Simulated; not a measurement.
# ZrN/AlN/Mg: predicting the conductance of a thicker barrier

How it was computed: unnamed code, plane waves with PAW datasets, PBE. Interfaces are relaxed in a short slab (with D3(BJ) where the barrier is layered), set between ideal electrode layers that go on as semi-infinite leads, and the zero-bias conductance G at 300 K comes from T(E) on a typed mesh. The error is the largest of the program's estimates from energy step, mesh, the leads' potential steps and neutrality; its separate bound for narrow resonances between the energies solved isn't counted and can be far larger. The lower electrode is ZrN (rock salt 111), the upper Mg (hcp 0001) and the barrier AlN (wurtzite 0001), on a net of side 3.191 Å; d is the distance between the electrodes' last planes.

Runs in hand:

| planes in the barrier | d (Å) | G (S/m²) | error (%) | lead step (meV) |
| --- | --- | --- | --- | --- |
| 4 | 6.96 | 8.10e12 | 22 | 61 |
| 8 | 11.92 | 3.20e11 | 15 | 61 |
| 12 | 16.88 | 1.70e10 | 16 | 61 |

Q: A further run has 16 planes, d = 21.85 Å. Fit G ∝ exp(−βd) to the rows shown and predict its conductance.

A: Take y = ln G: 29.72, 26.49 and 23.56. The means are d = 11.92 Å and y = 26.59; Σ(Δd Δy) = −30.58 and Σ(Δd)² = 49.20, so the slope is −0.622 Å⁻¹ (β = 0.622 Å⁻¹). At d = 21.85 Å, y = 26.59 − 0.622 × 9.93 = 20.42, or G = 7.37e8 S/m².

**The withheld run.** The run gave 1.22e9 S/m², with an error estimate of 18 % and a lead step of 61 meV. The prediction is 0.606 times that, too low by 39 %. That lies within the runs' own error estimates, carried through the fit.

Caveats: The interfaces are ideal, one cell wide, strained to a common net and relaxed from one registry with their symmetry kept. PBE's gaps are too small, so true decay constants are likely larger where the Fermi level lies deep in a gap. No spin-orbit coupling, phonons, disorder or image charges enter. The rows shown are chosen by tests on error estimates (under 100 to 120 %), lead steps (under 150 meV, though the program warns over 25), intact interfaces and, for fits, a steady trend in the rows shown; the data set holds 414 series of this kind, and not all pass.

Measured cost of this study's runs, whether or not they are used above (PBE, cutoff 420 eV), all on 4 threads of Arm Neoverse V1, shared host:

| run | formula | atoms | k-mesh | wall time |
| --- | --- | --- | --- | --- |
| cell relaxation | ZrN | 6 | 12×12×4 | 8 s |
| cell relaxation | Mg | 2 | 12×12×6 | 1.9 s |
| relaxation of atoms | Mg2ZrAl2N3 | 16 | 8×8×1 | 2.1 min |
| SCF and transmission | Mg11Zr7Al2N10 | 30 | 12×12×1 | 3.5 min |
| SCF and transmission | Mg11Zr7Al4N12 | 34 | 12×12×1 | 3.9 min |
| SCF and transmission | Mg11Zr7Al6N14 | 38 | 12×12×1 | 5 min |
| SCF and transmission | Mg11Zr7Al8N16 | 42 | 12×12×1 | 5.8 min |
